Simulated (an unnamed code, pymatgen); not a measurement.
# Diffraction from GaSn₃C₃N with Ga on site 4 exchanged with Sn on site 1

Space group Pm (no. 6), a = 5.6759 Å, b = 3.4981 Å, c = 6.0185 Å, β = 90.14°.

```csv
site,atom,x,y,z
1b,Sn,0.9981,1/2,0.8344
1a,Sn,0.4970,0,0.6650
1a,Sn,0.9962,0,0.3251
1b,Ga,0.4923,1/2,0.1601
1a,N,0.6133,0,0.3201
1a,C,0.1170,0,0.6610
1b,C,0.6175,1/2,0.8421
1b,C,0.1341,1/2,0.1676
```

The structure is made up (other elements in a known structure type) and was relaxed with DFT (r2SCAN) in that symmetry; it need not be stable.

Calculated pattern (pymatgen): kinematic powder X-ray diffraction, neutral independent atoms without anomalous dispersion, Lorentz-polarisation factor of an unpolarised beam without monochromator, no thermal factor. The library's third form-factor coefficient of Sn was corrected from 2.118 to 2.78.

Radiation: Cu Kα1 X-rays, λ = 1.54056 Å; lines of intensity 0.1 or more. Sites are counted in the order of the table. The series: Ga on site 4 exchanged with Sn on site 1. At x = 0.15 the mixed sites hold 0.85 Sn, 0.15 Ga (multiplicity 1); 0.85 Ga, 0.15 Sn (multiplicity 1), and the other members scale with x.

Line positions don't change along the series; relative intensities do.

```csv
2θ (°),hkl,x = 0,0.02,0.08,0.1,0.15
14.71,001,4.1,3.8,2.9,2.7,2.1
15.60,100,4.8,4.4,3.3,3.0,2.2
21.48,1 0 -1,2.8,2.7,2.5,2.5,2.4
21.53,101,3.1,3.1,2.9,2.9,2.8
25.44,010,2.0,2.0,2.0,2.0,2.0
29.51,011,68.2,68.1,67.8,67.7,67.5
29.66,002,33.7,33.6,33.5,33.5,33.4
29.98,110,2.5,2.3,1.8,1.6,1.3
31.50,200,91.6,91.7,91.8,91.9,92.0
33.53,1 1 -1,100.0,100.0,100.0,100.0,100.0
33.56,111,96.9,97.0,97.2,97.3,97.5
33.65,1 0 -2,48.1,48.1,48.2,48.2,48.3
33.72,102,49.3,49.3,49.3,49.3,49.3
34.89,2 0 -1,0.6,0.6,0.5,0.5,0.4
34.96,201,0.6,0.6,0.5,0.4,0.4
39.47,012,1.9,1.9,1.7,1.6,1.5
```

Among lines that reach an intensity of 2 and stay in both lists, at x = 0.15 100 falls most (4.8 to 2.2). Each list is scaled to its own strongest line, so a change of that line moves all others; ratios of lines are what counts.

The contrast between Ga and Sn is 19 electrons for X-rays and 1.06 fm for neutrons (7.288 and 6.225 fm).

The same ends with neutrons of λ = 1.594 Å (isotropic B of 0.47 Å² (Sn), 0.45 Å² (Ga), 0.86 Å² (N) and 0.85 Å² (C)), 2θ from 10° to 45°, the lines of either list (24 at most); a dash means under 0.1:

```
2θ (°)     hkl  x = 0   0.15
 15.22     001    4.2    3.7
 16.14     100    3.4    2.9
 22.23  1 0 -1    2.0    1.9
 22.28     101    1.0    1.1
 26.34     010    0.2    0.2
 30.56     011  100.0  100.0
 30.72     002   50.0   50.0
 31.05     110    0.8    0.9
 32.62     200   89.3   89.2
 34.73  1 1 -1   27.5   28.0
 34.77     111   42.2   41.5
 34.85  1 0 -2   20.2   19.9
 34.92     102   13.8   14.0
 36.14  2 0 -1    0.4    0.3
 36.21     201    0.3    0.3
 40.90     012    1.0    0.9
 42.40     210    0.7    0.7
 44.21  1 1 -2    0.3    0.3
 44.27     112    2.4    2.5
```

Measured cost of this study's runs, whether or not they are used above (GaSn3C3N), all on 4 threads of Arm Neoverse V1, shared host:

| program | run | level | atoms | k-mesh | cutoff | runs | wall time |
| --- | --- | --- | --- | --- | --- | --- | --- |
| pymatgen | X-ray powder pattern | – | – | – | – | 5 | 1.4 s each |
| pymatgen | neutron powder pattern | – | – | – | – | 2 | 1.4 s each |
| unnamed code | cell relaxation | r2SCAN | 8 | 5×8×5 | 500 eV | 1 | 2.2 min |

[Logs are printed without paths, hosts, clocks, repeated set-up lines and the standing remarks that a program may print on its own settings, such as how far it seeks lower states.]

[A formula made up here can match a known compound.]
